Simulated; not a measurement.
# A bimetallic surface: Pt on Al(100), under the top layer, both faces

How do strain and neighbours shift the levels in Pt on Al(100), under the top layer, both faces? Spin–orbit coupling is left out of the bands throughout.

Program: an electronic-structure code. Level of theory: DFT, PBEsol, plane-wave PAW, default files, scalar-relativistic. Results are calculated unless marked as measured.

### Step 1. The structure

The cell holds 5 atoms: 5 Al. Its edges and angles: a = 2.857 Å, b = 2.857 Å, c = 22.080 Å, α = 90.0°, β = 90.0°, γ = 90.0°. It derives from Al. Vacuum lies along c.

### Step 2. The clean face

The clean face is the reference for what the added atoms change.

Contents of input.yaml:

```yaml
crystal:
  lattice:
    - [2.856711396, 0.0, 0.0]
    - [0.0, 2.856711396, 0.0]
    - [0.0, 0.0, 22.08]
  atoms:
    - { symbol: Al, position: [0.0, 0.0, 0.682971014] }
    - { symbol: Al, position: [0.5, 0.5, 0.591485507] }
    - { symbol: Al, position: [0.0, 0.0, 0.5] }
    - { symbol: Al, position: [0.5, 0.5, 0.408514493] }
    - { symbol: Al, position: [0.0, 0.0, 0.317028986] }
kpoints:
  mp_grid: { grid: [14, 14, 1] }
scf:
  occupations: { method: fermi_dirac, width: 0.05 }
  n_extra_bands: 12
hamiltonian:
  xc: pbesol
  pseudopotentials: { kind: paw }
output:
  forces: true
  write_potential: true
  volumetric_format: []
  dos:
    projected: true
    de: 0.05
    e_range: [-30, 12]
    method: { smearing: { sigma: 0.1, scheme: gaussian } }
relax:
  f_tol: 0.03
  max_steps: 50
  constraints: [{ sites: [2] }]
```

On the command line:

```bash
$ dft run input.yaml --threads 4 --pin off --max-ram 14336MiB --backend cpu --events-out ev --progress --plain --runs-dir out
```

Numbers of over 12 decimals in the logs are rounded to 6 here.

What it wrote:

```text
scf.n_extra_bands = 12 over 8 filled bands (N_el = 15.0): the run solves 20 bands
Engine: dft, aarch64-unknown-linux-gnu
Pseudopotentials: kind: paw
Pseudopotential: Al, paw, valence charge 3, recommended cutoff 420 eV (normal), Al.paw
Functional definition: PBEsol
  exchange = pbesol_x
  correlation = pbesol_c
Crystal: 5 atoms, lattice volume = 180.190 Å³
Basis set: ecut = 420 eV, 3525 PW (Γ), exchange–correlation on 40×40×300 points (8 copies of the dense FFT grid, shifted against one another)
Bands: 20, of which v1, the nominal top of the filled ones, is band 8 counted from 1 (7 counted from 0)
Symmetry: 16 space group operations
Space group: P4/mmm (ITA 123), of the structure as read, at distance tolerance 5.6e-5 Å
k-points: 36 of 196
Non-local potential: Al, projectors of the file, l = 0: 2, l = 1: 2, l = 2: 1
PAW form: soft (Blöchl's): semilocal exchange-correlation on the pseudo side does not see the compensation charge
PAW frozen core: Al, regenerated for the run's functional, and the local potential with it (the file was generated under x = pbe(κ = 0.804, μ = 0.219515), c = pbe(β = 0.066725))
PAW one-centre angular grid: Al, 110 points (default); XC on 64 Gauss nodes
Initial density: superposition of atomic densities (neutral atoms: chi_scale 0, normalization atom), corrected by the library's trained network
Initial wavefunctions: pseudopotential atomic-orbital guess
Functional: x = pbesol(κ = 0.804, μ = 0.123457), c = pbesol(β = 0.046)
SCF iter   1: F=—  HF=-2621.630536 eV  |F-HF|=—  |Δ(HF+E_count)|=         —  Δρ=1.21e-3  dr2=8.49e-3  ethr=1.77e-3  ⟨swp⟩=9.0  Hψ=5517  notcnv=0  defer=44
preconditioner: auto → LDOS  [metal: Δε(μ)=0.013 eV  Ē_g=8.673 eV  σ=0.050 eV  W_gap=0.06  n_scr=12 (ndim 8)  ℏωp=10.7 eV  f_vac=0.419  D(μ)=2.97/eV (n_scr^D=12)  β→1.0]
SCF iter   2: F=—  HF=-2621.630080 eV  |F-HF|=—  |Δ(HF+E_count)|=   4.56e-4  Δρ=4.92e-4  dr2=1.25e-3  ethr=5.66e-5  ⟨swp⟩=2.8  Hψ=1413  notcnv=0  defer=141
SCF iter   3: F=—  HF=-2621.630106 eV  |F-HF|=—  |Δ(HF+E_count)|=   2.59e-5  Δρ=1.38e-4  dr2=2.13e-4  ethr=8.32e-6  ⟨swp⟩=2.6  Hψ=864  notcnv=0  defer=141
iter 4 did not close the SCF: its close was put off for the readings that it lacked (scf_convergence_deferred on its scf_iter line)
SCF iter   4: F=-2621.630091 eV  HF=-2621.630083 eV  |F-HF|=8.18e-6  |Δ(HF+E_count)|=   2.29e-5  Δρ=4.01e-5  dr2=9.22e-6  ethr=1.42e-6  ⟨swp⟩=1.7  Hψ=729  notcnv=0  defer=140
iter 5 did not close the SCF: its close was put off for the readings that it lacked (scf_convergence_deferred on its scf_iter line)
SCF iter   5: F=-2621.630097 eV  HF=-2621.630096 eV  |F-HF|=8.27e-7  |Δ(HF+E_count)|=   1.34e-5  Δρ=6.04e-6  dr2=1.13e-7  ethr=6.14e-8  ⟨swp⟩=2.5  Hψ=929  notcnv=0  defer=140
SCF iter   6: F=-2621.630097 eV  HF=-2621.630097 eV  |F-HF|=2.42e-8  |Δ(HF+E_count)|=   8.65e-7  Δρ=1.54e-6  dr2=1.45e-8  ethr=7.53e-10  ⟨swp⟩=13.1  Hψ=5308  notcnv=0
SCF 1 converged in 6 iterations: F = -2621.630097 eV  dr2 = 1.45e-8
  greatest PAW one-centre occupation: 0.478 electrons in one spin orbital (limit 2), on the Al atom at site 4 (counted from 0), in its partial waves of l = 0
relax step   1: F+E_penalty+E_count = -2621.63009731 eV  Δ(F+E_penalty+E_count) = +0.000e0 eV  max|allowed force component| = 1.152e-2 eV/Å  Δτ_max = 0.0000 Å  (6 SCF iters, dr2 threshold 2.25e-5 eV, accepted)
Initial density: handed on by an earlier stage of this run
Initial wavefunctions: those handed on with the density
iter 1 solved again at ethr=6.05e-11 eV; its pass at ethr=3.10e-3 eV (dr2=9.07e-9 eV) is discarded
SCF iter   1: F=—  HF=-2621.630074 eV  |F-HF|=—  |Δ(HF+E_count)|=         —  Δρ=2.14e-6  dr2=9.78e-9  ethr=6.05e-11  ⟨swp⟩=2.0  Hψ=2568  notcnv=0
preconditioner: auto → LDOS  [metal: Δε(μ)=0.013 eV  Ē_g=8.640 eV  σ=0.050 eV  W_gap=0.07  n_scr=12 (ndim 8)  ℏωp=10.7 eV  f_vac=0.417  D(μ)=3.08/eV (n_scr^D=12)  β→1.0]
SCF iter   2: F=-2621.630097 eV  HF=-2621.630097 eV  |F-HF|=4.80e-9  |Δ(HF+E_count)|=   2.31e-5  Δρ=1.64e-6  dr2=1.13e-8  ethr=6.05e-11  ⟨swp⟩=10.6  Hψ=3656  notcnv=0
SCF 2 converged in 2 iterations: F = -2621.630097 eV  dr2 = 1.13e-8
relax step   2: F+E_penalty+E_count = -2621.63009732 eV  Δ(F+E_penalty+E_count) = -2.644e-9 eV  max|allowed force component| = 1.151e-2 eV/Å  Δτ_max = 0.0000 Å  (2 SCF iters, accepted)
NSCF: frozen V_eff on 36 k-points
the band table was solved once a step of the walk had ended and its energy, with any forces and stress, was formed, with the checks that follow a solve (5676 applications of the Hamiltonian). They found nothing against the state; the energy, forces and stress were not computed again (output.eigenvalues in the input reference)
WARN: The output density's exchange-correlation potential varies sharply where the density is thin. Do not read a vacuum level from v_tot or v_xc, or from such a field of the output density. On a cell that repeats whose density bears no net charge and no dipole along the vacuum's axis use v_es (v_loc + v_h of the components); under efield.dipole_correction with no amplitude use v_es + v_field, which holds any externa [...]
SCF converged after 2 iterations
Free energy (F): -2621.630097 eV
Harris-Foulkes:  -2621.630097 eV  (|F-HF|=4.80e-9)
Internal energy: -2621.606442 eV  (E = F + TS)
E sigma→0 (E₀):  -2621.618270 eV
Entropy (-TS):   -0.023655 eV (-4.731 meV/atom)
Fermi energy:    1.314653 eV
--- Per-component energies (eV) ---
  E_band       = -42.155578
  E_kinetic    = 109.186233
  E_local      = -2649.811967  (includes V_loc(G=0)·N_el)
  E_nonlocal   = 52.525277
  E_hartree    = 1302.837842
  E_xc         = -193.995492
  E_vxc        = -141.813030  (∫ρ·V_xc dr)
  E_paw        = -2273.346535  (= ΣΔE_a)
  E_vpaw       = -17.921465  (= ΣTr[D̂ρ^β])
  E_aug_tail   = -0.000012  (compensation charges beyond the density's cutoff)
  E_ewald      = 1030.902516
  E_core_change = 0.095695  (= ΣΔE_core)
  E_smearing   = -0.023655  (= −TS)
  E_closure    = -0.000000  (closes the sum)
  Σ components = -2621.630097   (vs F -2621.630097, Δ=0.00e0)
--- Forces (eV/Å), atoms counted from 1 ---
  atom   1  Al     0.00000000     0.00000000    -0.00152931
  atom   2  Al     0.00000000     0.00000000    -0.01150892
  atom   3  Al    -0.00000000     0.00000000     0.00000000
  atom   4  Al     0.00000000     0.00000000     0.01150892
  atom   5  Al     0.00000000     0.00000000     0.00152931
  max |Σ_I F_I| component: 2.17e-19 eV/Å
--- Band table (eV; the first three rows and the last of 36) ---
  k-point 0: bands = [... 4 lower, -2.6235, -0.7610, 2.3278, 4.4422, 5.3067, 6.5935, 6.7511, 6.8671, ... 8 higher]
  k-point 1: bands = [... 4 lower, -2.5338, -0.6754, 2.4115, 4.5266, 5.1682, 5.4049, 6.0127, 6.6964, ... 8 higher]
  k-point 2: bands = [... 4 lower, -2.2656, -0.4191, 2.6126, 3.2594, 4.0137, 4.8343, 5.4379, 5.6785, ... 8 higher]
  k-point 35: bands = [... 4 lower, -0.0122, 0.0779, 0.7397, 0.9478, 0.9478, 1.2095, 2.2652, 2.6539, ... 8 higher]
--- Relaxed structure (2 steps of the walk, 2 accepted, 0 SCFs on fresh bases) ---
  F+E_penalty+E_count = -2621.63009732 eV   max|allowed force component| = 1.151e-2 eV/Å
  atoms:
    - { symbol: Al, position: [0.0, 0.0, 0.682971] }
    - { symbol: Al, position: [0.500000, 0.500000, 0.591485507] }
    - { symbol: Al, position: [0.0, 0.0, 0.500000] }
    - { symbol: Al, position: [0.500000, 0.500000, 0.408514] }
    - { symbol: Al, position: [0.0, 0.0, 0.317028986] }
```

Run time: 2.9 s. Hardware: 4 threads of Arm Neoverse V2, shared host; peak memory 0.47 GiB.

No atom moved by 0.005 Å in the relaxation.

Numbers from this step:

| Property | Result |
| --- | --- |
| free energy | -2621.6301 eV |
| energy at zero smearing | -2621.6183 eV |
| smearing term TS | 0.02365 eV |
| Fermi energy | 1.315 eV |
| symmetry operations | 16 |
| zero of energy | Fermi level |
| share of occupied states in no projected shell | 0.0152 of the occupied states in the window |
| DOS at the Fermi level | 3.066 states/eV/cell |
| work function, upper face | 4.327 eV |
| work function, lower face | 4.327 eV |

From the Fermi level. Planar mean, electrostatic potential against z:

| z (Å) | planar mean, electrostatic potential (eV) |
| --- | --- |
| 0.0 | 4.33 |
| 0.5 | 4.33 |
| 1.0 | 4.33 |
| 1.5 | 4.33 |
| 2.0 | 4.33 |
| 2.5 | 4.33 |
| 3.0 | 4.33 |
| 3.5 | 4.32 |
| 4.0 | 4.30 |
| 4.5 | 4.24 |
| 5.0 | 4.01 |
| 5.5 | 3.18 |
| 6.0 | 0.538 |
| 6.5 | -4.73 |
| 7.0 | -5.91 |
| 7.5 | -5.14 |
| 8.0 | -2.14 |
| 8.5 | -5.07 |
| 9.0 | -6.07 |
| 9.5 | -5.27 |
| 10.0 | -2.06 |
| 10.5 | -4.93 |
| 11.0 | -6.08 |
| 11.5 | -5.39 |
| 12.0 | -2.19 |
| 12.5 | -4.85 |
| 13.0 | -6.07 |
| 13.5 | -5.45 |
| 14.0 | -2.19 |
| 14.5 | -4.62 |
| 15.0 | -5.92 |
| 15.5 | -5.17 |
| 16.0 | -0.246 |
| 16.5 | 2.94 |
| 17.0 | 3.93 |
| 17.5 | 4.22 |
| 18.0 | 4.30 |
| 18.5 | 4.32 |
| 19.0 | 4.33 |
| 19.5 | 4.33 |
| 20.0 | 4.33 |
| 20.5 | 4.33 |
| 21.0 | 4.33 |
| 21.5 | 4.33 |

Recipe: projected DOS times atomic cross section and asymmetry factor (unpolarised light, 90° from the beam), occupied states only, Fermi edge at 77 K, a Lorentzian width of 0.2 eV growing by 0.03 eV per eV of binding energy, and a resolution of 0.1 eV. Each atom is damped by exp[−depth/(λ cos θ)], θ = 0° from the normal, λ from the universal curve. Curves are cut 10 eV under the photon energy, above any shell that the free atom's threshold puts out of reach, or at the lower edge of the window: 11.2 eV at 21.2 eV, 12.5 eV at 40.8 eV, 12.5 eV at 250 eV, 12.5 eV at 1486.7 eV and 12.5 eV at 9251.7 eV. Matrix elements of the solid and inelastic losses aren't modelled, nor non-dipole terms, which matter above 3 keV.

Share of each shell in the spectrum's area (%), by photon energy:

```csv
shell,21.2 eV,40.8 eV,250 eV,1486.7 eV,9251.7 eV
Al 3s,63.9,47.7,52.1,84.2,97.2
Al 3p,36.1,52.3,47.9,15.8,2.8
```

Cross sections used, in Mb an electron:

```csv
shell,21.2 eV,40.8 eV,250 eV,1486.7 eV,9251.7 eV
Al 3s,0.15,0.15,0.012,3.5e-4,2.9e-6
Al 3p,0.070,0.10,0.0061,4.0e-5,5.9e-8
```

At the Fermi level the DOS is 3.07 states/eV a cell, and on the broadened curves Al 3p holds 74 % of the total there.

### Step 3. Relaxation

System of this step: Al3Pt2. The cell holds 20 atoms: 12 Al and 8 Pt. Cell: a = 5.713 Å, b = 5.713 Å, c = 22.080 Å, α = 90.0°, β = 90.0°, γ = 90.0°. It derives from Al. How the cell was made: overlayer; added: Pt; how: under the top layer, both faces. Regions: L1, 4 atoms (4 Al); L2, 4 atoms (4 Pt); L3, 4 atoms (4 Al); rest, 8 atoms (4 Pt and 4 Al). Vacuum lies along c.

The cut or typed positions aren't at rest, and spectra shift with geometry, so the relaxation comes first. 4 atoms are held to stand for the bulk.

Contents of input.yaml:

```yaml
crystal:
  lattice:
    - [5.713422792, 0.0, 0.0]
    - [0.0, 5.713422792, 0.0]
    - [0.0, 0.0, 22.08]
  atoms:
    - { symbol: Al, position: [0.0, 0.0, 0.682971014] }
    - { symbol: Al, position: [0.5, 0.0, 0.682971014] }
    - { symbol: Al, position: [0.0, 0.5, 0.682971014] }
    - { symbol: Al, position: [0.5, 0.5, 0.682971014] }
    - { symbol: Pt, position: [0.25, 0.25, 0.591485507] }
    - { symbol: Pt, position: [0.75, 0.25, 0.591485507] }
    - { symbol: Pt, position: [0.25, 0.75, 0.591485507] }
    - { symbol: Pt, position: [0.75, 0.75, 0.591485507] }
    - { symbol: Al, position: [0.0, 0.0, 0.5] }
    - { symbol: Al, position: [0.5, 0.0, 0.5] }
    - { symbol: Al, position: [0.0, 0.5, 0.5] }
    - { symbol: Al, position: [0.5, 0.5, 0.5] }
    - { symbol: Pt, position: [0.25, 0.25, 0.408514493] }
    - { symbol: Pt, position: [0.75, 0.25, 0.408514493] }
    - { symbol: Pt, position: [0.25, 0.75, 0.408514493] }
    - { symbol: Pt, position: [0.75, 0.75, 0.408514493] }
    - { symbol: Al, position: [0.0, 0.0, 0.317028986] }
    - { symbol: Al, position: [0.5, 0.0, 0.317028986] }
    - { symbol: Al, position: [0.0, 0.5, 0.317028986] }
    - { symbol: Al, position: [0.5, 0.5, 0.317028986] }
kpoints:
  mp_grid: { grid: [6, 6, 1] }
scf:
  occupations: { method: fermi_dirac, width: 0.05 }
  n_extra_bands: 16
hamiltonian:
  xc: pbesol
  pseudopotentials: { kind: paw }
output:
  forces: true
  write_potential: true
  volumetric_format: []
relax:
  f_tol: 0.03
  max_steps: 45
  constraints: [{ sites: [8, 9, 10, 11] }]
```

What it wrote:

```text
[...]
Crystal: 20 atoms, lattice volume = 720.762 Å³
Basis set: ecut = 420 eV, 14181 PW (Γ), exchange–correlation on 80×80×300 points (8 copies of the dense FFT grid, shifted against one another)
Bands: 106, of which v1, the nominal top of the filled ones, is band 90 counted from 1 (89 counted from 0)
Symmetry: 64 space group operations
[...]
k-points: 10 of 36
[...]
SCF iter   1: F=—  HF=-105370.176214 eV  |F-HF|=—  |Δ(HF+E_count)|=         —  Δρ=4.94e-3  dr2=9.89e-1  ethr=1.77e-3  ⟨swp⟩=8.3  Hψ=4621  notcnv=0  defer=10
[...]
SCF iter   6: F=-105370.114020 eV  HF=-105370.114021 eV  |F-HF|=5.99e-7  |Δ(HF+E_count)|=   1.03e-6  Δρ=1.48e-5  dr2=2.27e-6  ethr=6.36e-9  ⟨swp⟩=13.1  Hψ=10222  notcnv=0
SCF 1 converged in 6 iterations: F = -105370.114020 eV  dr2 = 2.27e-6
  Residual-converged pass: ⟨swp⟩=1.0  Hψ=1100  notcnv=0  max |occ|·‖R‖ = 6.9e-9 eV (tolerance 1.0e-8 eV)  dr2=2.27e-6  dr2_onsite=1.02e-7  max |Δocc| = 7.1e-11
[...]
relax step   1: F+E_penalty+E_count = -105370.11402008 eV  Δ(F+E_penalty+E_count) = +0.000e0 eV  max|allowed force component| = 9.133e-1 eV/Å  Δτ_max = 0.0000 Å  (6 SCF iters, dr2 threshold 2.25e-5 eV, accepted)
[...]
SCF iter   7: F=-105371.830418 eV  HF=-105371.830417 eV  |F-HF|=3.55e-7  |Δ(HF+E_count)|=   3.50e-6  Δρ=7.48e-6  dr2=7.80e-7  ethr=2.90e-8  ⟨swp⟩=12.8  Hψ=9305  notcnv=0
SCF 2 converged in 7 iterations: F = -105371.830418 eV  dr2 = 7.80e-7
[...]
relax step   2: F+E_penalty+E_count = -105371.83041767 eV  Δ(F+E_penalty+E_count) = -1.716e0 eV  max|allowed force component| = 5.811e-1 eV/Å  Δτ_max = 0.1946 Å  (7 SCF iters, dr2 threshold 5.21e-5 eV, accepted)
SCF iter   1: F=—  HF=-105373.052202 eV  |F-HF|=—  |Δ(HF+E_count)|=         —  Δρ=9.59e-3  dr2=6.57e-1  ethr=2.38e-3  ⟨swp⟩=5.7  Hψ=3295  notcnv=0  defer=21
[...]
SCF iter   6: F=-105372.886970 eV  HF=-105372.886969 eV  |F-HF|=1.36e-7  |Δ(HF+E_count)|=   1.38e-5  Δρ=1.98e-5  dr2=4.24e-6  ethr=1.17e-8  ⟨swp⟩=12.4  Hψ=10948  notcnv=0
SCF 3 converged in 6 iterations: F = -105372.886970 eV  dr2 = 4.24e-6
relax step   3: F+E_penalty+E_count = -105372.88696962 eV  Δ(F+E_penalty+E_count) = -1.057e0 eV  max|allowed force component| = 2.812e-1 eV/Å  Δτ_max = 0.1946 Å  (6 SCF iters, dr2 threshold 2.11e-5 eV, accepted)
[...]
relax step   4: F+E_penalty+E_count = -105373.09498707 eV  Δ(F+E_penalty+E_count) = -2.080e-1 eV  max|allowed force component| = 6.860e-2 eV/Å  Δτ_max = 0.1272 Å  (6 SCF iters, dr2 threshold 1.85e-5 eV, accepted)
[...]
relax step   5: F+E_penalty+E_count = -105373.10082884 eV  Δ(F+E_penalty+E_count) = -5.842e-3 eV  max|allowed force component| = 4.496e-2 eV/Å  Δτ_max = 0.0166 Å  (7 SCF iters, accepted)
SCF iter   1: F=—  HF=-105373.103439 eV  |F-HF|=—  |Δ(HF+E_count)|=         —  Δρ=4.53e-4  dr2=2.55e-3  ethr=1.23e-5  ⟨swp⟩=2.7  Hψ=2042  notcnv=0  defer=43
[...]
SCF iter   6: F=-105373.102506 eV  HF=-105373.102506 eV  |F-HF|=8.12e-9  |Δ(HF+E_count)|=   1.47e-7  Δρ=1.50e-6  dr2=4.49e-8  ethr=5.56e-11  ⟨swp⟩=10.0  Hψ=9074  notcnv=0
SCF 6 converged in 6 iterations: F = -105373.102506 eV  dr2 = 4.49e-8
relax step   6: F+E_penalty+E_count = -105373.10250554 eV  Δ(F+E_penalty+E_count) = -1.677e-3 eV  max|allowed force component| = 2.471e-3 eV/Å  Δτ_max = 0.0059 Å  (6 SCF iters, accepted)
NSCF: frozen V_eff on 10 k-points
[...]
SCF converged after 6 iterations
Free energy (F): -105373.102506 eV
[...]
Internal energy: -105372.973305 eV  (E = F + TS)
E sigma→0 (E₀):  -105373.037905 eV
Entropy (-TS):   -0.129200 eV (-6.460 meV/atom)
Fermi energy:    3.533034 eV
[...]
--- Forces (eV/Å), atoms counted from 1 ---
  atom   1  Al     0.00000000    -0.00000000    -0.00247064
  atom   2  Al    -0.00000000    -0.00000000    -0.00247064
  atom   3  Al     0.00000000     0.00000000    -0.00247064
  atom   4  Al    -0.00000000    -0.00000000    -0.00247064
  atom   5  Pt    -0.00000000     0.00000000     0.00111296
  atom   6  Pt     0.00000000    -0.00000000     0.00111296
  atom   7  Pt     0.00000000    -0.00000000     0.00111296
  atom   8  Pt     0.00000000    -0.00000000     0.00111296
  atom   9  Al    -0.00000000     0.00000000    -0.00000000
  atom  10  Al    -0.00000000     0.00000000    -0.00000000
  atom  11  Al    -0.00000000    -0.00000000    -0.00000000
  atom  12  Al    -0.00000000     0.00000000    -0.00000000
  atom  13  Pt     0.00000000    -0.00000000    -0.00111296
  atom  14  Pt     0.00000000     0.00000000    -0.00111296
  atom  15  Pt    -0.00000000     0.00000000    -0.00111296
  atom  16  Pt     0.00000000    -0.00000000    -0.00111296
  atom  17  Al     0.00000000     0.00000000     0.00247064
  atom  18  Al     0.00000000     0.00000000     0.00247064
  atom  19  Al    -0.00000000    -0.00000000     0.00247064
  atom  20  Al     0.00000000    -0.00000000     0.00247064
  max |Σ_I F_I| component: 5.05e-28 eV/Å
--- Band table (eV; the first three rows and the last of 10) ---
  k-point 0: bands = [... 86 lower, 2.8329, 3.0849, 3.0849, 3.2604, 3.2604, 3.4191, 3.4787, 3.4787, ... 12 higher]
  k-point 1: bands = [... 86 lower, 3.0632, 3.1082, 3.1428, 3.2229, 3.2634, 3.4564, 3.5052, 3.6146, ... 12 higher]
  k-point 2: bands = [... 86 lower, 3.1291, 3.2646, 3.3396, 3.5193, 3.5361, 3.5804, 3.7772, 4.0002, ... 12 higher]
  k-point 9: bands = [... 86 lower, 2.3317, 2.3317, 4.5101, 4.5101, 4.5101, 4.5101, 5.5706, 5.5706, ... 12 higher]
--- Relaxed structure (6 steps of the walk, 6 accepted, 0 SCFs on fresh bases) ---
  F+E_penalty+E_count = -105373.10250554 eV   max|allowed force component| = 2.471e-3 eV/Å
  atoms:
    - { symbol: Al, position: [0, 0, 0.658595] }
    - { symbol: Al, position: [0.500000, 0, 0.658595] }
    - { symbol: Al, position: [0, 0.500000, 0.658595] }
    - { symbol: Al, position: [0.500000, 0.500000, 0.658595] }
    - { symbol: Pt, position: [0.250000, 0.250000, 0.576413] }
    - { symbol: Pt, position: [0.75, 0.250000, 0.576413] }
    - { symbol: Pt, position: [0.250000, 0.75, 0.576413] }
    - { symbol: Pt, position: [0.75, 0.75, 0.576413] }
    - { symbol: Al, position: [0.0, 0.0, 0.500000] }
    - { symbol: Al, position: [0.500000, 0.0, 0.500000] }
    - { symbol: Al, position: [0.0, 0.500000, 0.500000] }
    - { symbol: Al, position: [0.500000, 0.500000, 0.500000] }
    - { symbol: Pt, position: [0.250000, 0.250000, 0.423587] }
    - { symbol: Pt, position: [0.75, 0.250000, 0.423587] }
    - { symbol: Pt, position: [0.250000, 0.75, 0.423587] }
    - { symbol: Pt, position: [0.75, 0.75, 0.423587] }
    - { symbol: Al, position: [0, 0, 0.341405] }
    - { symbol: Al, position: [0.500000, 0, 0.341405] }
    - { symbol: Al, position: [0, 0.500000, 0.341405] }
    - { symbol: Al, position: [0.500000, 0.500000, 0.341405] }
```

Run time: 57 s. Hardware: 4 threads; peak memory 2 GiB.

Step by step:

```
step  energy less that of the first step (eV)  largest force component (eV/Å)
   1                                   0.0000                          0.9133
   2                                  -1.7164                          0.5811
   3                                  -2.7730                          0.2812
   4                                  -2.9810                          0.0686
   5                                  -2.9868                          0.0450
   6                                  -2.9885                          0.0025
```

Forces are held to the 64 operations that the run works with; a distortion that breaks them can't arise in this run.

The atoms that moved most (Å):

```
atom     dx     dy      dz  length
 Al1  0.000  0.000  -0.538   0.538
 Al2  0.000  0.000  -0.538   0.538
 Al3  0.000  0.000  -0.538   0.538
 Al4  0.000  0.000  -0.538   0.538
Al20  0.000  0.000   0.538   0.538
Al19  0.000  0.000   0.538   0.538
Al18  0.000  0.000   0.538   0.538
Al17  0.000  0.000   0.538   0.538
```

Numbers from this step:

```
free energy               : -105373.1025 eV
energy at zero smearing   : -105373.0379 eV
smearing term TS          : 0.1292 eV
Fermi energy              : 3.533 eV
symmetry operations       : 64
work function, upper face : 4.804 eV
work function, lower face : 4.804 eV
```

The relaxation ends 149 meV an atom lower, with a largest force component of 0.0025 eV/Å on the free atoms. For the work function, upper face, step 2 gave 4.33 eV; this run, with 20 atoms, gives 4.80 eV (+11 %).

[end of part 1 of 4]

[Logs are printed without paths, hosts, clocks, repeated set-up lines and the standing remarks that a program may print on its own settings, such as how far it seeks lower states.]

[Hosts, paths, dates, database ids (printed as entryN), source tags and the programs' standing remarks are cut or masked in the printed files.]

[Maps of the electrostatic potential energy from the program leave out the sawtooth potential of an applied field or a dipole correction, so their vacuum need not be flat; work functions include it.]
